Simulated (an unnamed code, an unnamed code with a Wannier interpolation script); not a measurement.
**From a coarse GW mesh to bands everywhere: ThTi2O6 (C2/m)**

G0W0 gives levels on a mesh alone; what do the bands of ThTi2O6 (C2/m) look like between the points?

Method: LDA, Wannier functions and G0W0, plane waves, PAW, in the unnamed code.

### 1. The starting structure

The structure is monoclinic, space group C2/m (No. 12). Conventional cell: a = 9.822 Å, b = 3.824 Å, c = 7.036 Å, α = 90.00°, β = 118.84°, γ = 90.00°. Th has 8 O at 2.32 to 2.84 Å nearest. Ti has 6 O at 1.85 to 2.07 Å nearest. Nearest to O lie 3 Ti at 1.97 to 2.07 Å and 1 Th at 2.84 Å. Nearest to O lie 2 Ti at 1.85 to 2.06 Å and 1 Th at 2.32 Å. Nearest to O lie 1 Ti at 1.87 Å and 2 Th at 2.33 Å. Farther neighbours and most contacts between anions are not listed.

Geometry: measured cell, ions relaxed with LDA. The runs that relaxed it are not among those shown. Spin-orbit coupling is left out unless a step names it.

### 2. LDA bands

Levels along a band path, at the cheap level, show where the edges lie and whether the meshes to come will hold them.

This step: DFT, LDA, plane waves, PAW; PAW set soft_1.

input.yaml reads:

```yaml
crystal:
  lattice:
    - [4.911, -1.912, 0.0]
    - [4.911, 1.912, 0.0]
    - [-3.3939224909, 0.0, 6.1633258981]
  atoms:
    - { symbol: Th, position: [0.0, 0.0, 0.0] }
    - { symbol: Ti, position: [0.8229617946, 0.8229617946, 0.3951004304] }
    - { symbol: Ti, position: [0.1770382054, 0.1770382054, 0.6048995696] }
    - { symbol: O, position: [0.2777663644, 0.2777663644, 0.4049395257] }
    - { symbol: O, position: [0.7222336356, 0.7222336356, 0.5950604743] }
    - { symbol: O, position: [0.9753566012, 0.9753566012, 0.3117359405] }
    - { symbol: O, position: [0.0246433988, 0.0246433988, 0.6882640595] }
    - { symbol: O, position: [0.6536963476, 0.6536963476, 0.1146411411] }
    - { symbol: O, position: [0.3463036524, 0.3463036524, 0.8853588589] }
kpoints:
  mp_grid: { grid: [4, 4, 2] }
  band_path:
    path:
      - [[0.0, 0.0, 0.0], [-0.29938526, 0.29938526, 0.0]]
      - [[-0.70061474, -0.29938526, 0.0], [-0.5, -0.5, 0.0], [0.0, 0.0, 0.0], [-0.5, -0.5, 0.5], [-0.73386902, -0.26613098, 0.5]]
      - [[-0.26613098, 0.26613098, 0.5], [0.0, 0.0, 0.5], [0.0, 0.0, 0.0]]
      - [[-0.5, 0.0, 0.5], [0.0, 0.0, 0.0], [-0.5, 0.0, 0.0]]
    npoints: 10
hamiltonian:
  xc: lda
  pseudopotentials: { kind: paw, paw: { folder: soft_1 }, xc_functional: pbe }
scf:
  occupations: { method: fermi_dirac, width: 0.02 }
  n_extra_bands: 61
output:
  eigenvalues: true
  fatbands: true
  write_density: true
  write_potential: true
  elf: true
  volumetric_format: npy
```

Started as:

```
dft run input.yaml --threads 4 --pin off --max-ram 18432MiB --backend cpu --events-out ev --progress --plain --runs-dir out
```

Numbers of over 12 decimals in the logs are rounded to 6 here.

Output:

```text
Th: projections on atomic orbitals take those of the free atom [Xe 4f14 5d10] 5f0 6s2 6p6 6d2 7s2, of charge +0.00 (hamiltonian.pseudopotentials.projection_atoms); the dataset's partial waves leave at most 9.7e-5 of an orbital's norm unspanned inside its sphere
scf.n_extra_bands = 61 over 36 filled bands (N_el = 72.0): the run solves 97 bands
Engine: dft, aarch64-unknown-linux-gnu
Pseudopotentials: kind: paw
Pseudopotential: Th, paw, valence charge 12, recommended cutoff 420 eV (normal), soft_1/Th.paw
Pseudopotential: Ti, paw, valence charge 12, recommended cutoff 420 eV (normal), soft_1/Ti.paw
Pseudopotential: O, paw, valence charge 6, recommended cutoff 420 eV (normal), soft_1/O.paw
Functional definition: SPW92
  exchange = slater_x
  correlation = pw_c
Crystal: 9 atoms, lattice volume = 115.745 Å³
Basis set: ecut = 420 eV, 2283 PW (Γ)
Bands: 97, of which v1, the nominal top of the filled ones, is band 36 counted from 1 (35 counted from 0)
Symmetry: 4 space group operations
Space group: C2/m (ITA 12), of the structure as read, at distance tolerance 4.9e-5 Å
k-points: 14 of 32
Non-local potential: Th, projectors of the file, l = 0: 3, l = 1: 2, l = 2: 2, l = 3: 3
Non-local potential: Ti, projectors of the file, l = 0: 3, l = 1: 2, l = 2: 3, l = 3: 1
Non-local potential: O, projectors of the file, l = 0: 2, l = 1: 2, l = 2: 1
PAW form: soft (Blöchl's): semilocal exchange-correlation on the pseudo side does not see the compensation charge
PAW frozen core: Th, regenerated for the run's functional, and the local potential with it (the file was generated under x = pbe(κ = 0.804, μ = 0.219515), c = pbe(β = 0.066725))
PAW frozen core: Ti, regenerated for the run's functional, and the local potential with it (the file was generated under x = pbe(κ = 0.804, μ = 0.219515), c = pbe(β = 0.066725))
PAW frozen core: O, regenerated for the run's functional, and the local potential with it (the file was generated under x = pbe(κ = 0.804, μ = 0.219515), c = pbe(β = 0.066725))
PAW one-centre angular grid: Th, 590 points (default); XC on 64 Gauss nodes
PAW one-centre angular grid: Ti, 590 points (default); XC on 64 Gauss nodes
PAW one-centre angular grid: O, 110 points (default); XC on 64 Gauss nodes
Initial density: superposition of atomic densities (chi_scale 0.1, normalization cell, long waves kept (reshape's long-wave potential 0.03 eV rms))
Initial wavefunctions: pseudopotential atomic-orbital guess
Functional: x = slater, c = lda
SCF iter   1: F=—  HF=-21125.623933 eV  |F-HF|=—  |Δ(HF+E_count)|=         —  Δρ=5.09e-2  dr2=3.85e0  ethr=3.10e-3  ⟨swp⟩=4.6  Hψ=5130  notcnv=0  defer=473
preconditioner: auto → Resta (q_TF=auto, 2.521 Å⁻¹)  ε∞=2.2  [insulator: Δε(μ)=3.355 eV  Ē_g=22.874 eV  σ=0.020 eV  W_gap=1.00  n_scr=28 (ndim 8)  ℏωp=25.4 eV  f_vac=0.000  D(μ)=0.00/eV (n_scr^D=0)  ε∞_Penn≈2.2]
SCF iter   2: F=—  HF=-21124.963670 eV  |F-HF|=—  |Δ(HF+E_count)|=   6.60e-1  Δρ=2.94e-2  dr2=1.35e0  ethr=3.10e-3  ⟨swp⟩=2.0  Hψ=1667  notcnv=0  defer=755
SCF iter   3: F=—  HF=-21124.613985 eV  |F-HF|=—  |Δ(HF+E_count)|=   3.50e-1  Δρ=3.12e-3  dr2=9.27e-3  ethr=1.88e-3  ⟨swp⟩=3.1  Hψ=1442  notcnv=0  defer=761
SCF iter   4: F=—  HF=-21124.615453 eV  |F-HF|=—  |Δ(HF+E_count)|=   1.47e-3  Δρ=8.09e-4  dr2=7.98e-4  ethr=1.29e-5  ⟨swp⟩=2.0  Hψ=1442  notcnv=0  defer=770
SCF iter   5: F=—  HF=-21124.615584 eV  |F-HF|=—  |Δ(HF+E_count)|=   1.31e-4  Δρ=2.10e-4  dr2=6.32e-5  ethr=1.11e-6  ⟨swp⟩=2.0  Hψ=995  notcnv=0  defer=770
SCF iter   6: F=—  HF=-21124.615598 eV  |F-HF|=—  |Δ(HF+E_count)|=   1.34e-5  Δρ=5.81e-5  dr2=2.97e-6  ethr=8.77e-8  ⟨swp⟩=2.0  Hψ=1119  notcnv=0  defer=770
SCF iter   7: F=-21124.615597 eV  HF=-21124.615597 eV  |F-HF|=1.60e-8  |Δ(HF+E_count)|=   2.91e-7  Δρ=8.42e-6  dr2=7.39e-8  ethr=1.39e-10  ⟨swp⟩=11.8  Hψ=9564  notcnv=0
SCF 1 converged in 7 iterations: F = -21124.615597 eV  dr2 = 7.39e-8
[...]
NSCF: frozen V_eff on 94 k-points
SCF converged after 7 iterations
Free energy (F): -21124.615597 eV
Harris-Foulkes:  -21124.615597 eV  (|F-HF|=1.60e-8)
Internal energy: -21124.615597 eV  (E = F + TS)
E sigma→0 (E₀):  -21124.615597 eV
Fermi energy:    9.534672 eV
--- Per-component energies (eV) ---
  E_band       = -455.731270
  E_kinetic    = 1788.017502
  E_local      = -5111.909988  (includes V_loc(G=0)·N_el)
  E_nonlocal   = 601.136821
  E_hartree    = 1970.339688
  E_xc         = -1247.984355
  E_vxc        = -1015.994755  (∫ρ·V_xc dr)
  E_paw        = -14381.621360  (= ΣΔE_a)
  E_vpaw       = -657.652530  (= ΣTr[D̂ρ^β])
  E_aug_tail   = 0.004611  (compensation charges beyond the density's cutoff)
  E_ewald      = -4744.072730
  E_core_change = 1.474214  (= ΣΔE_core)
  E_smearing   = -0.000000  (= −TS)
  E_closure    = 0.000000  (closes the sum)
  Σ components = -21124.615597   (vs F -21124.615597, Δ=0.00e0)
--- Band table (eV; the first three rows and the last of 14) ---
  k-point 0: bands = [... 32 lower, 7.2307, 7.3935, 7.7583, 8.0048, 11.2227, 11.3326, 11.7506, 11.9951, ... 57 higher]
  k-point 1: bands = [... 32 lower, 7.2053, 7.2861, 7.3583, 7.8261, 11.0802, 11.5105, 11.9083, 11.9290, ... 57 higher]
  k-point 2: bands = [... 32 lower, 7.1493, 7.5770, 7.6862, 8.0279, 11.4465, 11.4928, 11.6648, 11.8542, ... 57 higher]
  k-point 13: bands = [... 32 lower, 6.8296, 7.1584, 7.6380, 7.7464, 11.0094, 11.4558, 11.8718, 11.9897, ... 57 higher]
```

Wall time 18 s (4 threads of Arm Neoverse V2, shared host); peak memory 0.87 GiB.

Numbers from this step:

```yaml
filled_bands: 36
gap: 2.976 eV
valence_top_at: k = (-0.300, 0.000, 0.000)
conduction_bottom_at: M_2
least_direct_gap: 3.207 eV
```

The gap is indirect, with the least direct gap 0.23 eV higher.

Electronic bands along the path, in eV, zero at the top of the highest nominally filled band:

| point | band 33 | band 34 | band 35 | band 36 | band 37 | band 38 | band 39 | band 40 |
| --- | --- | --- | --- | --- | --- | --- | --- | --- |
| Γ | -0.80 | -0.64 | -0.27 | -0.03 | 3.19 | 3.30 | 3.72 | 3.96 |
| halfway | -0.92 | -0.42 | -0.19 | -0.07 | 3.36 | 3.47 | 3.67 | 3.91 |
| C | -0.81 | -0.67 | -0.38 | -0.15 | 3.49 | 3.52 | 3.71 | 3.99 |
| jump to C2 | -0.81 | -0.67 | -0.38 | -0.15 | 3.49 | 3.52 | 3.71 | 3.99 |
| halfway | -0.64 | -0.63 | -0.22 | -0.09 | 3.31 | 3.46 | 3.78 | 3.80 |
| Y2 | -0.83 | -0.62 | -0.50 | -0.16 | 3.24 | 3.33 | 3.77 | 3.90 |
| halfway | -0.71 | -0.62 | -0.35 | -0.28 | 3.02 | 3.48 | 3.82 | 3.96 |
| Γ | -0.80 | -0.64 | -0.27 | -0.03 | 3.19 | 3.30 | 3.72 | 3.96 |
| halfway | -0.83 | -0.74 | -0.49 | -0.28 | 3.05 | 3.42 | 3.80 | 3.98 |
| M2 | -1.20 | -0.87 | -0.40 | -0.29 | 2.98 | 3.42 | 3.84 | 3.96 |
| halfway | -1.09 | -1.02 | -0.66 | -0.24 | 3.33 | 3.43 | 3.81 | 3.83 |
| D | -0.91 | -0.81 | -0.52 | -0.42 | 3.57 | 3.68 | 3.93 | 3.99 |
| jump to D2 | -0.91 | -0.81 | -0.52 | -0.42 | 3.57 | 3.68 | 3.93 | 3.99 |
| halfway | -0.95 | -0.60 | -0.49 | -0.29 | 3.50 | 3.52 | 3.73 | 3.85 |
| A | -0.83 | -0.75 | -0.67 | -0.21 | 3.05 | 3.48 | 3.88 | 3.90 |
| halfway | -0.79 | -0.68 | -0.40 | -0.26 | 3.10 | 3.41 | 3.78 | 3.94 |
| Γ | -0.80 | -0.64 | -0.27 | -0.03 | 3.19 | 3.30 | 3.72 | 3.96 |
| jump to L2 | -1.05 | -0.80 | -0.36 | -0.31 | 3.60 | 3.64 | 3.87 | 4.04 |
| halfway | -0.92 | -0.46 | -0.38 | -0.18 | 3.38 | 3.47 | 3.72 | 3.83 |
| Γ | -0.80 | -0.64 | -0.27 | -0.03 | 3.19 | 3.30 | 3.72 | 3.96 |
| halfway | -0.88 | -0.46 | -0.35 | -0.01 | 3.41 | 3.46 | 3.63 | 3.82 |
| V2 | -0.74 | -0.54 | -0.47 | -0.18 | 3.46 | 3.48 | 3.85 | 4.14 |

ELF in the ac plane of the conventional cell at fractional y = 0.000, with atoms of Th and Ti and O within 0.2 Å of it. It is the smooth field of the valence electrons, not physical close to the nuclei.

Ten even steps from '0' (0.01) to '9' (0.84), each cell a mean:
```
1784000489998314786410016960
7741002797698202332000026986
6434213885796200000000015998
4787313898984100000001112554
8998312478741000000245521125
7686355323210000003689851159
5774788510000000026999962388
8846878511210000158857951389
7437887346641000379768721257
1137863699862000489996345412
4422237889961000368853688612
9851169659840000134326878548
8961389789620000001038886487
7841489996200000001136864784
8620267752000000135533324987
5322123310000001479974116998
5786200000000003797896215654
8998300000111015875795101247
3498400013564116988973001486
0398200147997215999841003881
```
Columns run along a (9.8 Å), rows up along c (7.0 Å), edges of the conventional cell, whose origin can differ from the input's. Atoms in or near the plane, at fractional coordinates: Th at (0.00, 0.00), Ti at (0.82, 0.40), Ti at (0.18, 0.60), O at (0.28, 0.40), O at (0.72, 0.60), O at (0.98, 0.31), O at (0.02, 0.69), O at (0.65, 0.11), O at (0.35, 0.89).

Electrostatic potential energy in the ac plane of the conventional cell at fractional y = 0.000, with atoms of Th and Ti and O within 0.2 Å of it. With pseudopotentials it is smooth inside the atoms' cores, unlike the true potential.

Ten even steps from '0' (-45 eV) to '9' (15 eV), each cell a mean:
```
0037999996348999999999987200
0378999962138999999999986200
4789999831269999999999987422
7789999743599999999999988767
5348877777999999999999998888
2137643479999999999987899995
1255212379999999999743699983
3563112489999999997312699974
8852113689999999995214887787
9853236877999999996457744578
8875677423899999999886322378
5788884114899999999973111477
2599983137999999999852112552
2699985579999999999853235620
5899999999999999999865568622
8878899999999999996568899756
6556899999999999952259999987
1015799999999999720279999873
0004799999999999522599998730
0016899999889999767999998400
```
Columns run along a (9.8 Å; values clipped at the 3rd and 97th percentile), rows up along c (7.0 Å), edges of the conventional cell, whose origin can differ from the input's. Atoms in or near the plane, at fractional coordinates: Th at (0.00, 0.00), Ti at (0.82, 0.40), Ti at (0.18, 0.60), O at (0.28, 0.40), O at (0.72, 0.60), O at (0.98, 0.31), O at (0.02, 0.69), O at (0.65, 0.11), O at (0.35, 0.89).

### 3. Wannier functions (O:2p Th:5f Ti:3d) on 8×8×4

Localised functions give a small Hamiltonian that interpolates between mesh points at no cost.

This step: maximally localised Wannier functions, LDA, plane waves, PAW; PAW set soft_1.

input.yaml, the sections that differ from step 2:

```yaml
kpoints:
  mp_grid: { grid: [4, 4, 2] }
scf:
  occupations: { method: fixed }
  n_extra_bands: 61
output:
  wannier:
    kmesh: [8, 8, 4]
    projections:
      - { species: O, l: p, shell: 2 }
      - { species: Th, l: f, shell: 5 }
      - { species: Ti, l: d, shell: 3 }
    minimise: true
    write_hr: true
    seedname: w
    conv_tol: 1.0e-06
    max_iter: 20000
    stability_check: false
    disentanglement:
      window: [3.45, 16.81]
      frozen_window: [3.45, 13.81]
      conv_tol: 1.0e-08
# crystal, hamiltonian: as in step 2
```

Output:

```text
[...]
Crystal: 9 atoms, lattice volume = 115.745 Å³
Basis set: ecut = 420 eV, 2283 PW (Γ)
Bands: 97, of which v1, the nominal top of the filled ones, is band 36 counted from 1 (35 counted from 0)
Symmetry: 4 space group operations
[...]
k-points: 14 of 32
[...]
SCF iter   1: F=—  HF=-21125.624131 eV  |F-HF|=—  |Δ(HF+E_count)|=         —  Δρ=5.09e-2  dr2=3.85e0  ethr=3.10e-3  ⟨swp⟩=4.0  Hψ=4122  notcnv=0  defer=801
[...]
SCF iter  11: F=-21124.615597 eV  HF=-21124.615597 eV  |F-HF|=1.82e-8  |Δ(HF+E_count)|=   4.67e-8  Δρ=5.43e-6  dr2=3.33e-8  ethr=1.39e-10  ⟨swp⟩=12.3  Hψ=9269  notcnv=0
SCF 1 converged in 11 iterations: F = -21124.615597 eV  dr2 = 3.33e-8
[...]
NSCF: frozen V_eff on 80 k-points
the Wannier pass solved 80 of the 256 points of its mesh, and has the states at the others by symmetry: states obtained by the crystal's operations at points that were solved too leave a residual of 8.19e-13 eV (read by the count's bands and the next), within 1.67e-5 eV
SCF converged after 11 iterations
Free energy (F): -21124.615597 eV
[...]
Internal energy: -21124.615597 eV  (E = F + TS)
E sigma→0 (E₀):  -21124.615597 eV
Fermi energy:    8.027948 eV
[...]
--- Band table (eV; the first three rows and the last of 14) ---
  k-point 0: bands = [... 32 lower, 7.2307, 7.3935, 7.7584, 8.0048, 11.2229, 11.3328, 11.7508, 11.9952, ... 57 higher]
  k-point 1: bands = [... 32 lower, 7.2054, 7.2862, 7.3584, 7.8261, 11.0804, 11.5106, 11.9085, 11.9291, ... 57 higher]
  k-point 2: bands = [... 32 lower, 7.1493, 7.5770, 7.6863, 8.0279, 11.4466, 11.4930, 11.6650, 11.8544, ... 57 higher]
  k-point 13: bands = [... 32 lower, 6.8296, 7.1584, 7.6380, 7.7464, 11.0095, 11.4560, 11.8720, 11.9899, ... 57 higher]
Wannier search: line search 1 of at most 20000: gauge-dependent spread (as the search counts it) 2.5833585 Å², largest recent change 2.4e-1 Å² against conv_tol 1.0e-6 Å², 0 stops escaped
[...]
```

Wall time 4.1 min (4 threads); peak memory 1.5 GiB.

This step gave:

* gauge-invariant spread: 36.89 Å²
* diagonal spread: 0.01382 Å²
* off-diagonal spread: 1.904 Å²
* total spread: 38.80 Å²
* least projectability: 0.5208
* localisation steps: 7531
* disentanglement steps: 90
* r.m.s. interpolation error: 3.18e-4 eV
* r.m.s. error near the gap: 3.77e-4 eV

Near the gap the model misses directly solved bands by 0.4 meV r.m.s. and by 6 meV at most in the window tested. This tests the starting bands, not the corrections carried with them.

Wannier functions, by row:

| function | x (Å) | y (Å) | z (Å) | spread (Å²) | nearest atom | distance (Å) |
| --- | --- | --- | --- | --- | --- | --- |
| 1 | 1.313 | 0 | 2.425 | 0.97 | O4 | 0.081 |
| 2 | 1.365 | 0 | 2.488 | 0.774 | O4 | 0.014 |
| 3 | 1.344 | 0 | 2.497 | 0.817 | O4 | 0.01 |
| 4 | 5.115 | 0 | 3.738 | 0.97 | O5 | 0.081 |
| 5 | 5.063 | 0 | 3.675 | 0.774 | O5 | 0.014 |
| 6 | 5.084 | 0 | 3.666 | 0.817 | O5 | 0.01 |
| 7 | 8.629 | 0 | 1.765 | 1.236 | O6 | 0.19 |
| 8 | 8.555 | 0 | 1.861 | 1.026 | O6 | 0.068 |
| 9 | 8.559 | 0 | 1.874 | 0.879 | O6 | 0.06 |
| 10 | -2.201 | 0 | 4.398 | 1.236 | O7 | 0.19 |
| 11 | -2.126 | 0 | 4.302 | 1.026 | O7 | 0.068 |
| 12 | -2.131 | 0 | 4.289 | 0.879 | O7 | 0.06 |
| 13 | 5.992 | 0 | 0.638 | 1.048 | O8 | 0.079 |
| 14 | 5.958 | 0 | 0.664 | 1.198 | O8 | 0.085 |
| 15 | 5.915 | 0 | 0.637 | 1.418 | O8 | 0.135 |
| 16 | 0.436 | 0 | 5.525 | 1.048 | O9 | 0.079 |
| 17 | 0.47 | 0 | 5.499 | 1.198 | O9 | 0.085 |
| 18 | 0.513 | 0 | 5.526 | 1.418 | O9 | 0.135 |
| 19 | 0 | 0 | 0 | 1.08 | Th1 | 0 |
| 20 | 0 | 0 | 0 | 1.139 | Th1 | 0 |
| 21 | 0 | 0 | 0 | 1.127 | Th1 | 0 |
| 22 | 0 | 0 | 0 | 1.161 | Th1 | 0 |
| 23 | 0 | 0 | 0 | 2.258 | Th1 | 0 |
| 24 | 0 | 0 | 0 | 1.61 | Th1 | 0 |
| 25 | 0 | 0 | 0 | 1.114 | Th1 | 0 |
| 26 | 6.713 | 0 | 2.437 | 1.049 | Ti2 | 0.03 |
| 27 | 6.796 | 0 | 2.438 | 1.472 | Ti2 | 0.054 |
| 28 | 6.744 | 0 | 2.447 | 0.811 | Ti2 | 0.012 |
| 29 | 6.703 | 0 | 2.411 | 1.043 | Ti2 | 0.046 |
| 30 | 6.801 | 0 | 2.411 | 0.916 | Ti2 | 0.064 |
| 31 | -0.284 | 0 | 3.726 | 1.049 | Ti3 | 0.03 |
| 32 | -0.368 | 0 | 3.725 | 1.472 | Ti3 | 0.054 |
| 33 | -0.316 | 0 | 3.716 | 0.811 | Ti3 | 0.012 |
| 34 | -0.275 | 0 | 3.752 | 1.043 | Ti3 | 0.046 |
| 35 | -0.373 | 0 | 3.752 | 0.916 | Ti3 | 0.064 |

Frozen up to 5.78 eV; above it the model need not follow the bands. The electronic bands at the labelled points (eV, zero at the valence-band top):

| point | band 33 | band 34 | band 35 | band 36 | band 37 | band 38 | band 39 | band 40 |
| --- | --- | --- | --- | --- | --- | --- | --- | --- |
| Γ | -0.80 | -0.64 | -0.27 | -0.03 | 3.19 | 3.30 | 3.72 | 3.96 |
| halfway | -0.92 | -0.42 | -0.19 | -0.07 | 3.36 | 3.48 | 3.67 | 3.91 |
| C | -0.81 | -0.67 | -0.38 | -0.15 | 3.49 | 3.52 | 3.71 | 3.99 |
| jump to C2 | -0.81 | -0.67 | -0.38 | -0.15 | 3.49 | 3.52 | 3.71 | 3.99 |
| halfway | -0.64 | -0.63 | -0.22 | -0.09 | 3.31 | 3.46 | 3.78 | 3.80 |
| Y2 | -0.83 | -0.62 | -0.50 | -0.16 | 3.24 | 3.33 | 3.77 | 3.90 |
| halfway | -0.71 | -0.62 | -0.35 | -0.28 | 3.02 | 3.48 | 3.82 | 3.96 |
| Γ | -0.80 | -0.64 | -0.27 | -0.03 | 3.19 | 3.30 | 3.72 | 3.96 |
| halfway | -0.83 | -0.74 | -0.49 | -0.28 | 3.05 | 3.42 | 3.80 | 3.98 |
| M2 | -1.20 | -0.87 | -0.40 | -0.29 | 2.98 | 3.42 | 3.84 | 3.96 |
| halfway | -1.09 | -1.02 | -0.66 | -0.24 | 3.33 | 3.43 | 3.81 | 3.83 |
| D | -0.91 | -0.81 | -0.52 | -0.42 | 3.57 | 3.68 | 3.93 | 3.99 |
| jump to D2 | -0.91 | -0.81 | -0.52 | -0.42 | 3.57 | 3.68 | 3.93 | 3.99 |
| halfway | -0.95 | -0.60 | -0.49 | -0.29 | 3.50 | 3.52 | 3.73 | 3.85 |
| A | -0.83 | -0.75 | -0.67 | -0.21 | 3.05 | 3.48 | 3.88 | 3.90 |
| halfway | -0.79 | -0.68 | -0.40 | -0.26 | 3.10 | 3.41 | 3.78 | 3.94 |
| Γ | -0.80 | -0.64 | -0.27 | -0.03 | 3.19 | 3.30 | 3.72 | 3.96 |
| jump to L2 | -1.05 | -0.80 | -0.36 | -0.31 | 3.60 | 3.64 | 3.87 | 4.04 |
| halfway | -0.92 | -0.46 | -0.38 | -0.18 | 3.38 | 3.47 | 3.72 | 3.83 |
| Γ | -0.80 | -0.64 | -0.27 | -0.03 | 3.19 | 3.30 | 3.72 | 3.96 |
| halfway | -0.88 | -0.46 | -0.35 | -0.01 | 3.41 | 3.46 | 3.63 | 3.82 |
| V2 | -0.74 | -0.54 | -0.47 | -0.18 | 3.46 | 3.48 | 3.85 | 4.14 |

The same for Kohn-Sham, solved directly:

| point | band 33 | band 34 | band 35 | band 36 | band 37 | band 38 | band 39 | band 40 |
| --- | --- | --- | --- | --- | --- | --- | --- | --- |
| Γ | -0.80 | -0.64 | -0.27 | -0.03 | 3.19 | 3.30 | 3.72 | 3.96 |
| C | -0.81 | -0.67 | -0.38 | -0.15 | 3.49 | 3.52 | 3.71 | 3.99 |
| C2 | -0.81 | -0.67 | -0.38 | -0.15 | 3.49 | 3.52 | 3.71 | 3.99 |
| Y2 | -0.83 | -0.62 | -0.50 | -0.16 | 3.24 | 3.33 | 3.77 | 3.90 |
| Γ | -0.80 | -0.64 | -0.27 | -0.03 | 3.19 | 3.30 | 3.72 | 3.96 |
| M2 | -1.20 | -0.87 | -0.40 | -0.29 | 2.98 | 3.42 | 3.84 | 3.96 |
| D | -0.91 | -0.81 | -0.52 | -0.42 | 3.57 | 3.68 | 3.93 | 3.99 |
| D2 | -0.91 | -0.81 | -0.52 | -0.42 | 3.57 | 3.68 | 3.93 | 3.99 |
| A | -0.83 | -0.75 | -0.67 | -0.21 | 3.05 | 3.48 | 3.88 | 3.90 |
| Γ | -0.80 | -0.64 | -0.27 | -0.03 | 3.19 | 3.30 | 3.72 | 3.96 |
| L2 | -1.05 | -0.80 | -0.36 | -0.31 | 3.60 | 3.64 | 3.87 | 4.04 |
| Γ | -0.80 | -0.64 | -0.27 | -0.03 | 3.19 | 3.30 | 3.72 | 3.96 |
| V2 | -0.74 | -0.54 | -0.47 | -0.18 | 3.46 | 3.48 | 3.85 | 4.14 |

[end of part 1 of 2]

[Paths, hosts, dates, memory and timing lines, banners, echoed tables and standing remarks are left out of the program output.]

[Logs are printed without paths, hosts, clocks, repeated set-up lines and the standing remarks that a program may print on its own settings, such as how far it seeks lower states.]

[Runs of the session that timed out or met a known fault of the program may be left out.]

[Hosts, paths, dates, database ids (printed as entryN), source tags and the programs' standing remarks are cut or masked in the printed files.]
